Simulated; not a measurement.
# Ca on Au(100): change of the work function

Wanted: Δφ(θ) for Ca/Au(100), starting from the bridge site.

Program: an electronic-structure code. Level of theory: plane-wave DFT, PBE, built-in PAW. Results are calculated unless marked as measured.

### Step 1. Set-up

The cell holds 4 atoms: 4 Au. Cell: a = 2.885 Å, b = 2.885 Å, c = 24.120 Å, α = 90.0°, β = 90.0°, γ = 90.0°. Vacuum lies along c.

### Step 2. The clean slab

The bare slab comes first, as the zero from which every change is counted. The two lowest layers are held at bulk places and the upper ones relax. The dipole correction removes the false field that a one-sided slab makes across the periodic vacuum, so each face gets a flat vacuum level of its own.

input.yaml

```yaml
crystal:
  lattice:
    - [2.8849956672, 0.0, 0.0]
    - [0.0, 2.8849956672, 0.0]
    - [0.0, 0.0, 24.12]
  atoms:
    - { symbol: Au, position: [0.5, 0.5, 0.3731343284] }
    - { symbol: Au, position: [0.0, 0.0, 0.4577114428] }
    - { symbol: Au, position: [0.5, 0.5, 0.5422885572] }
    - { symbol: Au, position: [0.0, 0.0, 0.6268656716] }
kpoints:
  mp_grid: { grid: [10, 10, 1] }
hamiltonian:
  xc: pbe
scf:
  occupations: { method: fermi_dirac, width: 0.1 }
  convergence: { dr2_threshold: 1.0e-08 }
efield:
  axis: 3
  dipole_correction: true
  ramp_position: 0.97
  ramp_width: 0.06
relax:
  f_tol: 0.02
  max_steps: 60
  constraints: [{ sites: [0, 1] }]
output:
  write_potential: true
  write_density: true
  volumetric_format: npy
```

Command:

```sh
dft run input.yaml --threads 4 --pin off --max-ram 12288MiB --backend cpu --events-out ev --progress --plain --runs-dir out
```

Numbers of over 12 decimals in the logs are rounded to 6 here.

Output:

```text
Engine: dft, x86_64-unknown-linux-gnu
Pseudopotentials: kind: paw
Pseudopotential: Au, paw, valence charge 19, recommended cutoff 420 eV (normal), Au.paw
Functional definition: PBE
  parameter kappa = 0.804
  parameter beta = 0.066725
  exchange = pbe_x(kappa = kappa, mu = beta*pi^2/3)
  correlation = pbe_c(beta = beta)
Crystal: 4 atoms, lattice volume = 200.756 Å³
Basis set: ecut = 420 eV, 3901 PW (Γ), exchange–correlation on 40×40×324 points (8 copies of the dense FFT grid, shifted against one another)
Bands: 46, of which v1, the nominal top of the filled ones, is band 38 counted from 1 (37 counted from 0)
Symmetry: 8 space group operations
k-points: 21 of 100
Non-local potential: Au, projectors of the file, l = 0: 3, l = 1: 2, l = 2: 2, l = 3: 1
PAW form: soft (Blöchl's): semilocal exchange-correlation on the pseudo side does not see the compensation charge
PAW one-centre angular grid: Au, 590 points (default); XC on 64 Gauss nodes
Initial density: superposition of atomic densities (neutral atoms: chi_scale 0, normalization atom), corrected by the library's trained network
Initial wavefunctions: pseudopotential atomic-orbital guess
Functional: x = pbe(κ = 0.804, μ = 0.219515), c = pbe(β = 0.066725)
SCF iter   1: F=—  HF=-52596.391833 eV  |F-HF|=—  |Δ(HF+E_count)|=         —  Δρ=3.01e-3  dr2=2.11e-1  ethr=1.77e-3  p=0.000 e·Å  D=3.85e-13 V/Å  ΔV_dip=-0.00 eV  dr2_dipole=3.71e-8  V_vac-E_F(+/−)=4.70/4.70 eV  ⟨swp⟩=8.4  Hψ=4287  notcnv=0  defer=5
efield: sawtooth ramp at fractional position 0.9700 (set: `efield.ramp_position`, or a place that a band, a saddle search or an elastic batch's reference lends), width 0.0600; the density the first Hamiltonian is built on has a dipole p = 0.000 e·Å; the dipole correction subtracts the counter field D = 3.85e-13 V/Å, which shifts the + side's vacuum level by -0.00 eV against the − side's; the planar-averaged density in the ramp window peaks in size at 5.1e-6 e/Å³
preconditioner: auto → LDOS  [metal: Δε(μ)=0.207 eV  Ē_g=8.805 eV  σ=0.100 eV  W_gap=0.47  n_scr=44 (ndim 8)  ℏωp=17.4 eV  f_vac=0.605  D(μ)=1.37/eV (n_scr^D=8)  β→1.0]
SCF iter   2: F=—  HF=-52596.386550 eV  |F-HF|=—  |Δ(HF+E_count)|=   5.28e-3  Δρ=2.09e-3  dr2=3.57e-2  ethr=2.78e-4  p=-0.000 e·Å  D=-1.44e-5 V/Å  ΔV_dip=0.00 eV  dr2_dipole=5.87e-8  V_vac-E_F(+/−)=5.09/5.09 eV  ⟨swp⟩=2.2  Hψ=1577  notcnv=0  defer=32
SCF iter   3: F=—  HF=-52596.382417 eV  |F-HF|=—  |Δ(HF+E_count)|=   4.13e-3  Δρ=5.81e-4  dr2=1.22e-3  ethr=4.69e-5  p=-0.000 e·Å  D=-6.77e-6 V/Å  ΔV_dip=0.00 eV  dr2_dipole=5.97e-9  V_vac-E_F(+/−)=5.01/5.01 eV  ⟨swp⟩=2.0  Hψ=1391  notcnv=0  defer=32
SCF iter   4: F=—  HF=-52596.382351 eV  |F-HF|=—  |Δ(HF+E_count)|=   6.51e-5  Δρ=1.90e-4  dr2=1.25e-4  ethr=1.61e-6  p=-0.000 e·Å  D=-3.65e-6 V/Å  ΔV_dip=0.00 eV  dr2_dipole=1.11e-9  V_vac-E_F(+/−)=5.03/5.03 eV  ⟨swp⟩=3.0  Hψ=1942  notcnv=0  defer=32
SCF iter   5: F=—  HF=-52596.382344 eV  |F-HF|=—  |Δ(HF+E_count)|=   7.62e-6  Δρ=4.07e-5  dr2=4.53e-6  ethr=1.65e-7  p=-0.000 e·Å  D=-9.97e-7 V/Å  ΔV_dip=0.00 eV  dr2_dipole=3.22e-10  V_vac-E_F(+/−)=5.03/5.03 eV  ⟨swp⟩=2.1  Hψ=1436  notcnv=0  defer=32
SCF iter   6: F=—  HF=-52596.382319 eV  |F-HF|=—  |Δ(HF+E_count)|=   2.48e-5  Δρ=1.72e-5  dr2=8.50e-7  ethr=5.96e-9  p=-0.000 e·Å  D=-2.69e-7 V/Å  ΔV_dip=0.00 eV  dr2_dipole=7.04e-11  V_vac-E_F(+/−)=5.04/5.04 eV  ⟨swp⟩=3.2  Hψ=1978  notcnv=0  defer=30
SCF iter   7: F=—  HF=-52596.382319 eV  |F-HF|=—  |Δ(HF+E_count)|=   1.41e-7  Δρ=4.93e-6  dr2=3.68e-8  ethr=1.12e-9  p=-0.000 e·Å  D=-8.19e-9 V/Å  ΔV_dip=0.00 eV  dr2_dipole=1.02e-11  V_vac-E_F(+/−)=5.04/5.04 eV  ⟨swp⟩=2.0  Hψ=1396  notcnv=0  defer=30
SCF iter   8: F=-52596.382319 eV  HF=-52596.382319 eV  |F-HF|=1.82e-8  |Δ(HF+E_count)|=   6.29e-8  Δρ=1.30e-6  dr2=4.15e-9  ethr=1.32e-11  p=0.000 e·Å  D=6.64e-8 V/Å  ΔV_dip=-0.00 eV  dr2_dipole=3.87e-13  V_vac-E_F(+/−)=5.04/5.04 eV  ⟨swp⟩=10.1  Hψ=6755  notcnv=0
SCF 1 converged in 8 iterations: F = -52596.382319 eV  dr2 = 4.15e-9
  greatest PAW one-centre occupation: 1.000 electrons in one spin orbital (limit 2), on the Au atom at site 2 (counted from 0), in its partial waves of l = 0
relax step   1: F+E_penalty+E_count = -52596.38231929 eV  Δ(F+E_penalty+E_count) = +0.000e0 eV  max|allowed force component| = 3.398e-1 eV/Å  Δτ_max = 0.0000 Å  (8 SCF iters, accepted)
Initial density: handed on by an earlier stage of this run
Initial wavefunctions: those handed on with the density
iter 1 solved again at ethr=8.47e-5 eV; its pass at ethr=3.10e-3 eV (dr2=6.44e-2 eV) is discarded
SCF iter   1: F=—  HF=-52596.435962 eV  |F-HF|=—  |Δ(HF+E_count)|=         —  Δρ=5.45e-3  dr2=6.17e-2  ethr=8.47e-5  p=0.000 e·Å  D=2.49e-6 V/Å  ΔV_dip=-0.00 eV  dr2_dipole=3.62e-4  V_vac-E_F(+/−)=5.06/5.06 eV  ⟨swp⟩=1.9  Hψ=4163  notcnv=0  defer=29
efield: sawtooth ramp at fractional position 0.9700 (set: `efield.ramp_position`, or a place that a band, a saddle search or an elastic batch's reference lends), width 0.0600; the density the first Hamiltonian is built on has a dipole p = 0.000 e·Å; the dipole correction subtracts the counter field D = 2.49e-6 V/Å, which shifts the + side's vacuum level by -0.00 eV against the − side's; the planar-averaged density in the ramp window peaks in size at 7.0e-6 e/Å³
preconditioner: auto → LDOS  [metal: Δε(μ)=0.121 eV  Ē_g=8.793 eV  σ=0.100 eV  W_gap=0.29  n_scr=44 (ndim 8)  ℏωp=17.4 eV  f_vac=0.598  D(μ)=1.50/eV (n_scr^D=8)  β→1.0]
SCF iter   2: F=—  HF=-52596.437861 eV  |F-HF|=—  |Δ(HF+E_count)|=   1.90e-3  Δρ=3.97e-3  dr2=8.39e-2  ethr=8.12e-5  p=0.005 e·Å  D=4.64e-3 V/Å  ΔV_dip=-0.11 eV  dr2_dipole=1.00e-2  V_vac-E_F(+/−)=4.93/5.04 eV  ⟨swp⟩=2.1  Hψ=1696  notcnv=0  defer=29
SCF iter   3: F=—  HF=-52596.420263 eV  |F-HF|=—  |Δ(HF+E_count)|=   1.76e-2  Δρ=7.29e-4  dr2=2.04e-3  ethr=8.12e-5  p=-0.001 e·Å  D=-8.39e-4 V/Å  ΔV_dip=0.02 eV  dr2_dipole=3.80e-4  V_vac-E_F(+/−)=5.07/5.05 eV  ⟨swp⟩=2.0  Hψ=1587  notcnv=0  defer=29
SCF iter   4: F=—  HF=-52596.420155 eV  |F-HF|=—  |Δ(HF+E_count)|=   1.07e-4  Δρ=3.54e-4  dr2=5.55e-4  ethr=2.68e-6  p=-0.001 e·Å  D=-9.16e-4 V/Å  ΔV_dip=0.02 eV  dr2_dipole=7.86e-5  V_vac-E_F(+/−)=5.07/5.05 eV  ⟨swp⟩=2.4  Hψ=1633  notcnv=0  defer=29
SCF iter   5: F=—  HF=-52596.420053 eV  |F-HF|=—  |Δ(HF+E_count)|=   1.02e-4  Δρ=5.57e-5  dr2=1.69e-5  ethr=7.30e-7  p=-0.002 e·Å  D=-1.71e-3 V/Å  ΔV_dip=0.04 eV  dr2_dipole=2.58e-6  V_vac-E_F(+/−)=5.09/5.05 eV  ⟨swp⟩=2.0  Hψ=1445  notcnv=0  defer=29
SCF iter   6: F=—  HF=-52596.420029 eV  |F-HF|=—  |Δ(HF+E_count)|=   2.46e-5  Δρ=2.10e-5  dr2=1.29e-6  ethr=2.22e-8  p=-0.002 e·Å  D=-1.76e-3 V/Å  ΔV_dip=0.04 eV  dr2_dipole=3.38e-7  V_vac-E_F(+/−)=5.09/5.05 eV  ⟨swp⟩=3.1  Hψ=1692  notcnv=0  defer=29
SCF iter   7: F=—  HF=-52596.420033 eV  |F-HF|=—  |Δ(HF+E_count)|=   4.99e-6  Δρ=4.89e-6  dr2=3.70e-8  ethr=1.70e-9  p=-0.002 e·Å  D=-1.81e-3 V/Å  ΔV_dip=0.04 eV  dr2_dipole=2.46e-9  V_vac-E_F(+/−)=5.09/5.05 eV  ⟨swp⟩=2.0  Hψ=1399  notcnv=0  defer=32
SCF iter   8: F=-52596.420034 eV  HF=-52596.420034 eV  |F-HF|=9.86e-9  |Δ(HF+E_count)|=   8.68e-8  Δρ=1.41e-6  dr2=3.68e-9  ethr=1.32e-11  p=-0.002 e·Å  D=-1.82e-3 V/Å  ΔV_dip=0.04 eV  dr2_dipole=7.26e-11  V_vac-E_F(+/−)=5.09/5.05 eV  ⟨swp⟩=10.4  Hψ=6861  notcnv=0
SCF 2 converged in 8 iterations: F = -52596.420034 eV  dr2 = 3.68e-9
relax step   2: F+E_penalty+E_count = -52596.42003359 eV  Δ(F+E_penalty+E_count) = -3.771e-2 eV  max|allowed force component| = 3.102e-2 eV/Å  Δτ_max = 0.1954 Å  (8 SCF iters, accepted)
SCF iter   1: F=—  HF=-52596.420147 eV  |F-HF|=—  |Δ(HF+E_count)|=         —  Δρ=1.43e-4  dr2=6.86e-5  ethr=5.75e-7  p=-0.002 e·Å  D=-1.82e-3 V/Å  ΔV_dip=0.04 eV  dr2_dipole=9.22e-6  V_vac-E_F(+/−)=5.09/5.05 eV  ⟨swp⟩=3.0  Hψ=2210  notcnv=0  defer=30
efield: sawtooth ramp at fractional position 0.9700 (set: `efield.ramp_position`, or a place that a band, a saddle search or an elastic batch's reference lends), width 0.0600; the density the first Hamiltonian is built on has a dipole p = -0.002 e·Å; the dipole correction subtracts the counter field D = -1.82e-3 V/Å, which shifts the + side's vacuum level by +0.04 eV against the − side's; the planar-averaged density in the ramp window peaks in size at 6.2e-6 e/Å³
preconditioner: auto → LDOS  [metal: Δε(μ)=0.120 eV  Ē_g=8.793 eV  σ=0.100 eV  W_gap=0.29  n_scr=44 (ndim 8)  ℏωp=17.4 eV  f_vac=0.598  D(μ)=1.50/eV (n_scr^D=8)  β→1.0]
SCF iter   2: F=—  HF=-52596.420131 eV  |F-HF|=—  |Δ(HF+E_count)|=   1.61e-5  Δρ=9.97e-5  dr2=4.65e-5  ethr=9.03e-8  p=-0.002 e·Å  D=-1.98e-3 V/Å  ΔV_dip=0.05 eV  dr2_dipole=4.55e-6  V_vac-E_F(+/−)=5.09/5.05 eV  ⟨swp⟩=2.1  Hψ=1776  notcnv=0  defer=30
SCF iter   3: F=—  HF=-52596.420125 eV  |F-HF|=—  |Δ(HF+E_count)|=   5.13e-6  Δρ=2.15e-5  dr2=9.19e-7  ethr=6.12e-8  p=-0.002 e·Å  D=-1.88e-3 V/Å  ΔV_dip=0.05 eV  dr2_dipole=2.60e-9  V_vac-E_F(+/−)=5.09/5.05 eV  ⟨swp⟩=2.0  Hψ=1396  notcnv=0  defer=30
SCF iter   4: F=—  HF=-52596.420109 eV  |F-HF|=—  |Δ(HF+E_count)|=   1.61e-5  Δρ=5.58e-6  dr2=6.64e-8  ethr=1.21e-9  p=-0.002 e·Å  D=-1.89e-3 V/Å  ΔV_dip=0.05 eV  dr2_dipole=3.92e-10  V_vac-E_F(+/−)=5.09/5.05 eV  ⟨swp⟩=3.0  Hψ=1851  notcnv=0  defer=30
SCF iter   5: F=-52596.420109 eV  HF=-52596.420109 eV  |F-HF|=5.82e-11  |Δ(HF+E_count)|=   1.31e-8  Δρ=1.37e-6  dr2=6.29e-9  ethr=1.32e-11  p=-0.002 e·Å  D=-1.88e-3 V/Å  ΔV_dip=0.05 eV  dr2_dipole=5.85e-10  V_vac-E_F(+/−)=5.09/5.05 eV  ⟨swp⟩=10.0  Hψ=6701  notcnv=0
SCF 3 converged in 5 iterations: F = -52596.420109 eV  dr2 = 6.29e-9
relax step   3: F+E_penalty+E_count = -52596.42010929 eV  Δ(F+E_penalty+E_count) = -7.570e-5 eV  max|allowed force component| = 4.180e-3 eV/Å  Δτ_max = 0.0054 Å  (5 SCF iters, accepted)
NSCF: frozen V_eff on 21 k-points
the band table was solved once a step of the walk had ended and its energy, with any forces and stress, was formed, with the checks that follow a solve (5338 applications of the Hamiltonian). They found nothing against the state; the energy, forces and stress were not computed again (output.eigenvalues in the input reference)
WARN: The output density's exchange-correlation potential varies sharply where the density is thin. Do not read a vacuum level from v_tot or v_xc, or from such a field of the output density. On a cell that repeats whose density bears no net charge and no dipole along the vacuum's axis use v_es (v_loc + v_h of the components); under efield.dipole_correction with no amplitude use v_es + v_field, which holds any externa [...]
SCF converged after 5 iterations
Free energy (F): -52596.420109 eV
Harris-Foulkes:  -52596.420109 eV  (|F-HF|=5.82e-11)
Internal energy: -52596.372692 eV  (E = F + TS)
E sigma→0 (E₀):  -52596.396400 eV
Entropy (-TS):   -0.047418 eV (-11.854 meV/atom)
Fermi energy:    3.627991 eV
Dipole field:    D = -0.001852 V/Å  (p = -0.002054 e·Å, saw-weighted, corrected)
Work function:   Φ+ = 5.0905 eV   Φ− = 5.0459 eV
Levels:          The Fermi level and band energies are counted from a zero that moves with the ramp; work functions are not
--- Per-component energies (eV) ---
  E_band       = -2092.574933
  E_kinetic    = 2416.931505
  E_local      = -116227.909293  (includes V_loc(G=0)·N_el)
  E_nonlocal   = 297.917602
  E_hartree    = 56982.721910
  E_xc         = -909.295826
  E_vxc        = -1097.002378  (∫ρ·V_xc dr)
  E_paw        = -38827.751313  (= ΣΔE_a)
  E_vpaw       = -1447.957865  (= ΣTr[D̂ρ^β])
  E_aug_tail   = 0.005771  (compensation charges beyond the density's cutoff)
  E_efield     = 0.000002  (sawtooth field / dipole correction)
  E_vefield    = 0.010616  (∫n·V_field dr)
  E_ewald      = 43671.006950
  E_smearing   = -0.047418  (= −TS)
  E_closure    = 0.000000  (closes the sum)
  Σ components = -52596.420109   (vs F -52596.420109, Δ=0.00e0)
--- Forces (eV/Å), atoms counted from 1 ---
  atom   1  Au    -0.00000000     0.00000000    -0.33440996
  atom   2  Au     0.00000000    -0.00000000     0.33592122
  atom   3  Au    -0.00000000     0.00000000    -0.00418019
  atom   4  Au     0.00000000     0.00000000     0.00270848
  max |Σ_I F_I| component: 3.95e-5 eV/Å
--- Band table (eV; the first three rows and the last of 21) ---
  k-point 0: bands = [... 34 lower, 1.2703, 1.6682, 1.7591, 1.8259, 1.8259, 3.0709, 4.8215, 8.4417, ... 4 higher]
  k-point 1: bands = [... 34 lower, 1.4471, 1.5201, 1.6488, 1.6665, 1.8696, 3.4763, 5.3920, 8.5893, ... 4 higher]
  k-point 2: bands = [... 34 lower, 1.2997, 1.3405, 1.6430, 1.8266, 2.0000, 4.3013, 6.6246, 8.9317, ... 4 higher]
  k-point 20: bands = [... 34 lower, 2.4603, 2.5465, 5.9560, 5.9560, 8.1511, 8.1511, 8.8238, 8.8336, ... 4 higher]
--- Relaxed structure (3 steps of the walk, 3 accepted, 0 SCFs on fresh bases) ---
  F+E_penalty+E_count = -52596.42010929 eV   max|allowed force component| = 4.180e-3 eV/Å
  atoms:
    - { symbol: Au, position: [0.5, 0.5, 0.373134] }
    - { symbol: Au, position: [0.0, 0.0, 0.457711] }
    - { symbol: Au, position: [0.5, 0.5, 0.546806] }
    - { symbol: Au, position: [1.2975458890839892e-17, 0.0, 0.634854] }
```

The job ended after 18 s (4 threads of Intel Xeon Platinum 8259CL at 2.50GHz (Skylake/Cascade Lake), shared host; peak memory 0.62 GiB).

The steps of the relaxation:

```tsv
step	energy less that of the first step (eV)	largest force component (eV/Å)
1	0.0000	0.3398
2	-0.0377	0.0310
3	-0.0378	0.0042
```

Forces are held to the 8 operations that the run works with; a distortion that breaks them can't arise in this run.

The atoms that moved most (Å):

```tsv
atom	dx	dy	dz	length
Au4	0.000	0.000	0.193	0.193
Au3	0.000	0.000	0.109	0.109
```

Final coordinates:

```cif
data_structure
_symmetry_space_group_name_H-M 'P 1'
_symmetry_Int_Tables_number 1
_cell_length_a 2.8850
_cell_length_b 2.8850
_cell_length_c 24.1200
_cell_angle_alpha 90.000
_cell_angle_beta 90.000
_cell_angle_gamma 90.000
_cell_volume 200.76
loop_
_atom_site_label
_atom_site_type_symbol
_atom_site_fract_x
_atom_site_fract_y
_atom_site_fract_z
_atom_site_occupancy
Au1 Au 0.50000 0.50000 0.37313 1
Au2 Au 0.00000 0.00000 0.45771 1
Au3 Au 0.50000 0.50000 0.54681 1
Au4 Au 0.00000 0.00000 0.63485 1
```

This step gave:

```
energy at zero smearing        : -52596.3964 eV
work function, upper face      : 5.091 eV
work function, lower face      : 5.046 eV
dipole along the normal        : -0.002054 e·Å
step between the vacuum levels : 0.04467 eV
```

Running mean over 2.04 Å of the planar mean; the ramp of the sawtooth is left out. The electron's electrostatic potential energy less the Fermi level by z:

```tsv
z (Å)	electron's electrostatic potential energy less the Fermi level (eV)
3	5.05
4	5.05
5	5.04
6	5.00
7	4.39
8	-2.01
9	-8.01
10	-8.56
11	-8.60
12	-7.75
13	-8.38
14	-7.86
15	-7.95
16	-4.69
17	3.41
18	5.00
19	5.08
20	5.09
21	5.09
```

The relaxation took 3 steps and lowered the energy by 0.038 eV; the largest force on the free atoms ends at 0.0042 eV/Å.

The work function of the upper face is 5.09 eV.

(Part 1 of 6 ends here.)

[Logs are printed without paths, hosts, clocks, repeated set-up lines and the standing remarks that a program may print on its own settings, such as how far it seeks lower states.]

[Hosts, paths, dates, database ids (printed as entryN), source tags and the programs' standing remarks are cut or masked in the printed files.]

[Maps of the electrostatic potential energy from the program leave out the sawtooth potential of an applied field or a dipole correction, so their vacuum need not be flat; planar profiles and work functions include it.]
